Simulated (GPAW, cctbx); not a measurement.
## BaTe: deformation density and structure factors from DFT

Question: by how much does bonding change the X-ray structure factors of BaTe, how firmly does DFT give the change, and what does a routine refinement make of it?

The structure was built from the caesium chloride structure type, with a starting volume within about 10 % of a database entry's, and then relaxed; it need not be the stable form. All numbers below are calculated.

### 1. Find the equilibrium geometry

The density hangs on the geometry, so cell and atoms are relaxed first, with the symmetry held. The cutoff is set higher than for the density because stress converges slowly with plane waves.

Settings: GPAW 26.7.0, PBE, 570 eV, 4×4×4 k-points, Fermi–Dirac width 0.1 eV, BFGS to 0.03 eV/Å.

```text
cell
1.0
     4.408024812    0.000000000    0.000000000
     0.000000000    4.408024812    0.000000000
     0.000000000    0.000000000    4.408024812
Ba Te
1 1
Direct
0.000000000 0.000000000 0.000000000
0.500000000 0.500000000 0.500000000
```

```console
$ OMP_NUM_THREADS=1 mpirun -n 4 gpaw python run.py > gpaw.log
```

```text
BFGS:    0       -8.225929        0.684090
BFGS:    1       -8.244609        0.593987
BFGS:    2       -8.296206        0.082127
BFGS:    3       -8.297136        0.009280
cell  4.2641 4.2641 4.2641  90.00 90.00 90.00
volume 77.534 A^3, largest force 0.000 eV/A, largest stress 0.04 GPa
```

After 3 steps the volume has changed by -9.5 % and the energy by -0.071 eV; the largest stress left is 0.04 GPa. It took 9.2 s on 4 cores of Arm Neoverse V2 (shared host), peak memory 0.68 GiB.

Relaxed structure: Pm-3m (no. 221), a = 4.2641 Å, b = 4.2641 Å, c = 4.2641 Å, α = 90.00°, β = 90.00°, γ = 90.00°.

```
atom  mult.    x    y    z
 Ba1      1    0    0    0
 Te1      1  1/2  1/2  1/2
```

### 2. Density and charge transfer

X-rays see the whole electron density, so the PAW density is rebuilt with its core regions. Subtracting spherical free atoms from the same code cancels the cores and leaves the deformation density Δρ, the part due to bonding.

Settings: PBE, 450 eV, 6×6×6 k-points, Fermi–Dirac width 0.1 eV; primitive cell of 2 atoms.

```console
$ OMP_NUM_THREADS=1 mpirun -n 4 gpaw python run.py > gpaw.log
```

```text
|iter:   1|       0s |   -8.533430 | -0.28 |       |
|iter:   2|       0s |   -8.509291 | -1.94 | -1.15 |
|iter:   3|       1s |   -8.326652 | -1.53 | -1.19 |
...
|iter:   7|       1s |   -8.325376c| -6.13 | -3.52 |
|iter:   8|       1s |   -8.325378c| -7.05 | -3.91 |
|iter:   9|       2s |   -8.325378c| -7.63c| -4.80c|
```

```text
grid (42, 42, 42)  electrons 108.000  moved by bonding 0.416 e
deformation density beyond 0.5 A of the nuclei: max 0.028, min -0.034 e/A^3
atom        x       y       z   Voronoi charge  moment
Ba1    0.0000  0.0000  0.0000      0.272       0.00
Te2    0.5000  0.5000  0.5000     -0.272       0.00
mean inner potential of superposed free atoms 17.314 V
total magnetic moment 0.000 muB
```

Deformation density in a plane through the shortest contact of the Ba atom at the origin, in 0.01 e/Å³ (clipped at ±99); x from -1.6 to 5.3 Å, y from 2.4 down to -2.4 Å:

```text
 -2  -2  -1   0   2   3   2   1   1   1   0  -1   0   1   2   0
 -3  -3  -2  -1   1   2   2   1   0   0   0   0   0   1   0  -1
 -2  -3  -2  -1   0   1   1   0   0   0   0   1   2   2   0  -1
 -2  -2  -1   0   1   0  -1  -1   0   1   1   2   3   3   1   0
 -1  -1   0   0   1   1   0  -1   1   2   1  -1   0   2   2   1
  0   1   0  -1  -1   0   1   0   2   2  -1  -1  -1  -1   2   2
  1   2  -2   .   .  -2   2   1   2   3  -2   .   .  -2   3   2
  0   1   0  -1  -1   0   1   0   2   2  -1  -1  -1  -1   2   2
 -1   0   1   0   0   0  -1  -1   1   2   2   0  -1   1   2   1
 -1  -1   0   1   0  -2  -2  -2  -1   1   3   3   2   1   1   0
  0   1   1   0  -1  -2  -3  -2  -1   0   2   2   1   0   0   0
  1   2   2   1  -1  -2  -3  -3  -1   0   1   0   0   0   0   0
  1   2   3   2   0  -1  -2  -1   0   1   1   0  -1   0   1   1
```

Atoms in or within 0.15 Å of the plane: Ba (0.0, 0.0), Te (3.7, 0.0) Å. Dots mark points within about 0.45 Å of a nucleus; large values next to them are atomic features.

Te gains most (-0.27 e) and Ba loses most (+0.27 e), as electronegativity suggests. Such charges fall far short of formal ones, since overlapping free atoms already put density on their neighbours. Along the shortest contact from the Ba atom at the map's origin, Ba–Te at 3.69 Å, Δρ is +0.01 e/Å³ at the midpoint and highest, +0.03, 2.41 Å from Ba (points within 0.5 Å of a nucleus left out): little piles up between the atoms. Point values carry grid noise of about 0.01 e/Å³. The run needed 9 iterations, 4.4 s.

### 3. From the density to structure factors

The Fourier components of Δρ, added to those of the free atoms, give the static X-ray structure factors; the Mott–Bethe relation turns them into the Fourier components V of the potential that fast electrons feel.

```text
static structure factors of the conventional cell: F in electrons, V (Mott-Bethe) in volts
   h  k  l      d  |F| table  |F| free   |F| DFT   change   |V| free  |V| DFT  change %
   0  1  0  4.2641     2.931     2.962     2.790   -0.172     1.115    1.300     16.6
   0  1  1  3.0152    90.613    90.648    90.723    0.075     9.326    9.286     -0.4
   1  1  1  2.4619     2.955     2.941     3.084    0.144     0.380    0.328    -13.6
   0  2  0  2.1321    81.969    82.020    81.810   -0.210     6.982    7.038      0.8
   0  2  1  1.9070     2.679     2.698     2.740    0.042     0.280    0.271     -3.2
   1  2  1  1.7408    76.015    76.053    75.995   -0.058     5.723    5.734      0.2
   0  2  2  1.5076    71.490    71.499    71.483   -0.016     4.904    4.907      0.0
   1  2  2  1.4214     2.398     2.414     2.378   -0.036     0.189    0.194      2.3
   0  3  0  1.4214     2.398     2.414     2.389   -0.025     0.189    0.192      1.6
   0  3  1  1.3484    67.827    67.816    67.792   -0.024     4.319    4.322      0.1
   1  3  1  1.2857     2.394     2.396     2.369   -0.026     0.157    0.159      1.7
   2  2  2  1.2309    64.734    64.718    64.730    0.012     3.877    3.876     -0.0
   0  3  2  1.1826     2.424     2.413     2.392   -0.020     0.131    0.133      1.3
   1  3  2  1.1396    62.051    62.044    62.063    0.019     3.529    3.527     -0.0
```

The largest X-ray change is -0.21 e on 020, 0.3 % of |F|. For electrons V goes as (Z − F)/g², so a change of F counts against Z − F, which is small at low angle and wherever the atoms' terms cancel: |V| of 010 moves by +16.6 % (1.11 to 1.30 V) against -5.8 % in |F|. The tabulated Hartree–Fock atoms differ from the free DFT atoms by up to 0.05 e, so the choice of reference atom matters too.

### 4. The functional ladder

The same geometry is run with other functionals, to see whether the bonding signal is larger than the spread between approximations. Free atoms are LDA for LDA and PBE otherwise; meta-GGAs and hybrids keep PBE cores. Any other changed setting is in the row's label.

| run | ΔF 020 (e) | ΔF 010 (e) | ΔF 111 (e) | q(Te) (e) | moved (e) | time |
| --- | --- | --- | --- | --- | --- | --- |
| PBE | -0.210 | -0.172 | +0.144 | -0.272 | 0.416 | 4.4 s |
| LDA | -0.203 | -0.168 | +0.138 | -0.263 | 0.401 | 4.1 s |
| RPBE | -0.213 | -0.180 | +0.155 | -0.290 | 0.458 | 4.4 s |
| r2SCAN | -0.238 | -0.220 | +0.145 | -0.330 | 0.485 | 7.5 s |
| PBE 300 eV | -0.210 | -0.171 | +0.144 | -0.271 | 0.412 | 3.9 s |
| PBE 650 eV | -0.210 | -0.172 | +0.144 | -0.272 | 0.415 | 6.1 s |
| PBE 2×2×2 | -0.275 | -0.234 | +0.125 | -0.336 | 0.532 | 3.6 s |
| PBE 1×1×1 (unsound) | -0.440 | -0.471 | +0.073 | -0.635 | 1.006 | 3.2 s |

At the base's settings ΔF(020) spans -0.238 to -0.203 e, a spread of 17 % of the PBE value; over the three listed reflections the spread is at most 30 %, so the sign holds and the size hangs on the functional. The run marked unsound (k-mesh far too coarse) misses ΔF(020) by 0.230 e. Times are from shared hosts.

### 5. Refining ordinary atoms against data with bonding

Routine crystallography fits spherical atoms. To see the bias, intensities are simulated from tabulated atoms plus the DFT change ΔF, so that bonding alone can misfit (2552 reflections of the full sphere, merged to the counts below, to 0.5 Å, 0.5 % proportional noise plus counting noise, assumed isotropic U as listed, Δρ smeared by the mean U) and refined with cctbx over different ranges.

```
                    range  data      R1  GooF  U Ba1 (true 0.0071)  U Te1 (true 0.0073)  largest shift (Å)  Δρ max, min (e/Å³)
                 all data    93  0.0022  1.18               0.0071               0.0073             0.0000         0.15, -0.14
 low resolution, d > 0.84    26  0.0019  1.22               0.0070               0.0072             0.0000         0.06, -0.06
     high order, d < 0.75    59  0.0023  1.04               0.0071               0.0073             0.0000         0.15, -0.12
occupancies free, d > 0.7    42  0.0021  1.32               0.0071               0.0073             0.0000         0.10, -0.07
```

With all data GooF is 1.18, so at this noise the bonding hardly shows; the top residual peak lies 1.21 Å from Te and 2.48 Å from Ba. No U is off by more than 3 s.u. at low resolution. Symmetry fixes every coordinate, so the shifts are zero by construction. With Ba1 held at 1 and the scale free, the other occupancies refine to Te1 1.001(0.001), within three s.u. of full.

### 6. Answer

Bonding moves 0.42 e in the primitive cell of BaTe and changes the structure factors of the conventional cell in the table above by at most 0.21 e (020, 0.3 %), and among reflections above 2 % of the strongest by up to 5.8 % (010). The shortest bond, Ba–Te, has Δρ = +0.01 e/Å³ at its midpoint. At the base's settings ΔF(020) spans -0.238 to -0.203 e, a spread of 17 % of the PBE value; over the three listed reflections the spread is at most 30 %, so the sign holds and the size hangs on the functional. With all data GooF is 1.18, so at this noise the bonding hardly shows. Limits: static density, frozen cores, no spin–orbit coupling.

[Outputs are excerpts: Python notices, other lines and further rows are left out; steps that failed or that the build refused (PBEsol, TPSS) are not shown.]

[Logs are printed without paths, hosts, clocks, repeated set-up lines and the standing remarks that a program may print on its own settings, such as how far it seeks lower states.]
